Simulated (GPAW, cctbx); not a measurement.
## Bonding in (GaAs)1(ZnSe)1 as X-rays see it

Question: by how much does bonding change the X-ray structure factors of (GaAs)1(ZnSe)1, and what does a routine refinement make of it?

The cell is a (GaAs)1(ZnSe)1 superlattice along [001] of the zinc-blende type, started at the mean lattice constant and relaxed freely, with no substrate. All numbers below are calculated.

## Step 1: Relax the structure

The density hangs on the geometry, so cell and atoms are relaxed first, with the symmetry held. The cutoff is set higher than for the density because stress converges slowly with plane waves.

Settings: GPAW 26.7.0, PBE, 570 eV, 6×6×4 k-points (along the axes of the calculation cell), Fermi–Dirac width 0.1 eV, BFGS to 0.03 eV/Å.

```text
cell
1.0
     4.062328458    0.000000000    0.000000000
     0.000000000    4.062328458    0.000000000
     0.000000000    0.000000000    5.745000000
Ga As Zn Se
1 1 1 1
Direct
0.000000000 0.000000000 0.000000000
0.500000000 0.000000000 0.250000000
0.500000000 0.500000000 0.500000000
0.000000000 0.500000000 0.750000000
```

```console
$ OMP_NUM_THREADS=1 mpirun -n 4 gpaw python run.py > gpaw.log
```

```text
BFGS:    0      -14.025877        1.087225
BFGS:    1      -14.051801        0.867669
BFGS:    2      -14.109921        0.227327
BFGS:    3      -14.111824        0.166667
...
BFGS:    9      -14.117037        0.043136
BFGS:   10      -14.117137        0.034893
BFGS:   11      -14.117198        0.028013
cell  4.0657 4.1140 5.7398  90.00 90.00 90.00
volume 96.006 A^3, largest force 0.028 eV/A, largest stress 0.15 GPa
```

After 11 steps the volume has changed by +1.3 % and the energy by -0.091 eV; the largest stress left is 0.15 GPa. It took 2.1 min on 4 cores of Arm Neoverse V1 (shared host), peak memory 1.1 GiB.

Relaxed structure: Pmm2 (no. 25), a = 4.0657 Å, b = 4.1140 Å, c = 5.7398 Å, α = 90.00°, β = 90.00°, γ = 90.00°.

```csv
atom,mult.,x,y,z
Se1,1,0,1/2,0.7488
As1,1,1/2,0,0.2543
Ga1,1,0,0,0.0146
Zn1,1,1/2,1/2,0.4824
```

## Step 2: Density and charge transfer

X-rays see the whole electron density, so the PAW density is rebuilt with its core regions. Subtracting spherical free atoms from the same code cancels the cores and leaves the deformation density Δρ, the part due to bonding.

Settings: PBE, 450 eV, 6×6×5 k-points (along the axes of the calculation cell), Fermi–Dirac width 0.1 eV; primitive cell of 4 atoms.

```console
$ OMP_NUM_THREADS=1 mpirun -n 4 gpaw python run.py > gpaw.log
```

```text
|iter:   1|       0s |  -14.495267 | +0.14 |       |
|iter:   2|       1s |  -14.406599 | -1.87 | -1.10 |
|iter:   3|       1s |  -14.106117 | -1.50 | -1.14 |
...
|iter:   8|       5s |  -14.097587c| -6.04 | -3.60 |
|iter:   9|       6s |  -14.097587c| -7.06 | -4.23c|
|iter:  10|       7s |  -14.097587c| -8.28c| -4.75c|
```

```text
grid (40, 42, 60)  electrons 128.000  moved by bonding 0.849 e
deformation density beyond 0.5 A of the nuclei: max 0.131, min -0.080 e/A^3
atom        x       y       z   Voronoi charge  moment
Se1    0.0000  0.5000  0.7488     -0.157       0.00
As2    0.5000  0.0000  0.2543     -0.224       0.00
Ga3    0.0000  0.0000  0.0146      0.167       0.00
Zn4    0.5000  0.5000  0.4824      0.213       0.00
mean inner potential of superposed free atoms 13.717 V
total magnetic moment 0.000 muB
```

Deformation density in a plane through the shortest contact of the As atom at the origin, in 0.01 e/Å³ (clipped at ±99); x from -1.6 to 4.0 Å, y from 2.4 down to -2.4 Å:

```text
 -7   .   .  -4  -5  -2  -1  -1  -1  -1  -1  -1  -1  -1  -1  -1
 -7   .   .  -5  -3  -1  -1  -1  -1  -1  -1  -1  -1  -1  -1  -1
 -4  -6  -7  -2   2   1   0   0  -1  -1  -1  -1  -1  -1  -1  -1
 -1   0   5  10   9   4   1   1   0  -2  -3  -3  -2  -1  -1  -1
  0   3   8  11   7   2   2   4   2  -2  -5  -6  -5  -3  -1  -1
  0   1   3   1   .  -2   4   9   5  -4  -5   .  -5  -5  -2  -1
 -1  -1  -2  -3   .   .   4  12   7  -7   .   .  -4  -5  -2  -1
 -1  -1  -2  -5   .  -3   3   9   5  -4  -4   .  -7  -2   0   0
 -1   0   1   0  -3  -3   1   3   2  -2  -4  -3   3   6   4   1
 -1   0   1   1   0  -1  -1   0   0   0   2   7  12  11   5   2
 -1  -1   0   0   0  -1  -1  -1  -1   0   2   6   8   3   0   2
 -1  -1  -1  -1  -1  -1  -1  -1  -1  -1   0   0  -2   .   .   1
 -1  -1  -1  -1  -1  -1  -1  -1  -1  -1  -1  -2  -4   .   .   0
```

Atoms in or within 0.15 Å of the plane: As (3.5, -2.2), As (0.0, 0.0), Zn (2.4, 0.0), Zn (-1.0, 2.2) Å. Dots mark points within about 0.45 Å of a nucleus; large values next to them are atomic features.

As gains most (-0.22 e) and Zn loses most (+0.21 e), which isn't the order of electronegativity: valence and coordination count too, and Voronoi cells cut space at the midplane whatever the atoms' sizes. Such charges fall far short of formal ones, since overlapping free atoms already put density on their neighbours. Along the shortest contact from the As atom at the map's origin, As–Zn at 2.44 Å, Δρ is +0.11 e/Å³ at the midpoint and highest, +0.12, 1.04 Å from As (points within 0.5 Å of a nucleus left out): a bond charge, the mark of covalency, pulled towards As. At the midpoints of other shortest contacts it is +0.13 (As–Ga, 2.46 Å), +0.07 (Se–Zn, 2.54 Å) and +0.09 (Se–Ga, 2.56 Å) e/Å³. Point values carry grid noise of about 0.01 e/Å³. The run needed 10 iterations, 12 s.

## Step 3: From the density to structure factors

The Fourier components of Δρ, added to those of the free atoms, give the static X-ray structure factors; the Mott–Bethe relation turns them into the Fourier components V of the potential that fast electrons feel.

```text
static structure factors of the conventional cell: F in electrons, V (Mott-Bethe) in volts
   h  k  l      d  |F| table  |F| free   |F| DFT   change   |V| free  |V| DFT  change %
   0  0  1  5.7398     4.815     4.818     4.910    0.092     0.587    0.408    -30.5
   0  1  0  4.1140     0.242     0.233     0.138   -0.095     0.189    0.112    -40.7
   1  0  0  4.0657     1.629     1.630     1.552   -0.078     0.292    0.354     21.2
   0  1  1  3.3438    77.277    77.314    77.530    0.216     6.570    6.451     -1.8
   1  0  1  3.3177    78.509    78.542    78.748    0.206     6.636    6.525     -1.7
   1  1  0  2.8918     4.269     4.341     4.606    0.265     0.662    0.557    -16.0
   0  0  2  2.8699     5.580     5.648     5.886    0.238     0.746    0.649    -13.1
   1  1  1  2.5826     5.989     5.996     6.047    0.051     0.479    0.462     -3.5
   0  1  2  2.3538     8.077     8.060     8.149    0.090     0.573    0.548     -4.4
   1  0  2  2.3446    11.470    11.443    11.485    0.042     0.811    0.800     -1.4
   0  2  0  2.0570    96.052    95.827    95.625   -0.202     6.499    6.540      0.6
   1  1  2  2.0370    94.731    94.502    94.313   -0.189     6.378    6.415      0.6
   2  0  0  2.0328    95.643    95.408    95.181   -0.227     6.430    6.475      0.7
   0  2  1  1.9364     3.946     3.902     3.867   -0.035     0.223    0.230      3.1
```

The largest X-ray change is +0.27 e on 110, 6.1 % of |F|. For electrons V goes as (Z − F)/g², and among components above 0.1 V the largest relative change is this: |V| of 010 moves by -40.7 % (0.19 to 0.11 V) against -40.8 % in |F|. The last three rows still change by up to 0.23 e; the table stops while the angles are still low. The tabulated Hartree–Fock atoms differ from the free DFT atoms by up to 0.23 e, so the choice of reference atom matters too.

## Step 4: Refining ordinary atoms against data with bonding

Routine crystallography fits spherical atoms. To see the bias, intensities are simulated from tabulated atoms plus the DFT change ΔF, so that bonding alone can misfit (6308 reflections of the full sphere, merged to the counts below, to 0.4 Å, 0.5 % proportional noise plus counting noise, assumed isotropic U as listed, Δρ smeared by the mean U) and refined with cctbx over different ranges.

| range | data | R1 | GooF | U Se1 (true 0.0052) | U As1 (true 0.0052) | U Ga1 (true 0.0054) | U Zn1 (true 0.0054) | largest shift (Å) | Δρ max, min (e/Å³) |
| --- | --- | --- | --- | --- | --- | --- | --- | --- | --- |
| all data | 1816 | 0.0077 | 0.95 | 0.0052 | 0.0052 | 0.0054 | 0.0054 | 0.0001 | 0.33, -0.35 |
| low resolution, d > 0.84 | 221 | 0.0047 | 0.99 | 0.0052 | 0.0052 | 0.0056 | 0.0052 | 0.0002 | 0.11, -0.10 |
| high order, d < 0.75 | 1505 | 0.0093 | 0.95 | 0.0052 | 0.0052 | 0.0054 | 0.0054 | 0.0002 | 0.30, -0.28 |
| occupancies free, d > 0.7 | 373 | 0.0048 | 0.97 | 0.0052 | 0.0052 | 0.0053 | 0.0055 | 0.0002 | 0.12, -0.13 |

With all data GooF is 0.95, so at this noise the bonding hardly shows; the top residual peak lies 1.20 Å from As and 2.01 Å from Zn. No U is off by more than 3 s.u. at low resolution. With Se1 held at 1 and the scale free, the other occupancies refine to As1 1.001(0.002), Ga1 0.998(0.002) and Zn1 1.001(0.002), within three s.u. of full.

## Step 5: Answer

Bonding moves 0.85 e in the primitive cell of (GaAs)1(ZnSe)1 and changes the structure factors of the conventional cell in the table above by at most 0.27 e (110, 6.1 %). The shortest bond, As–Zn, has Δρ = +0.11 e/Å³ at its midpoint, a covalent bond charge. With all data GooF is 0.95, so at this noise the bonding hardly shows. Limits: static density, frozen cores, no spin–orbit coupling.

[Outputs are excerpts: Python notices, other lines and further rows are left out; steps that failed or that the build refused (PBEsol, TPSS) are not shown.]

[Logs are printed without paths, hosts, clocks, repeated set-up lines and the standing remarks that a program may print on its own settings, such as how far it seeks lower states.]
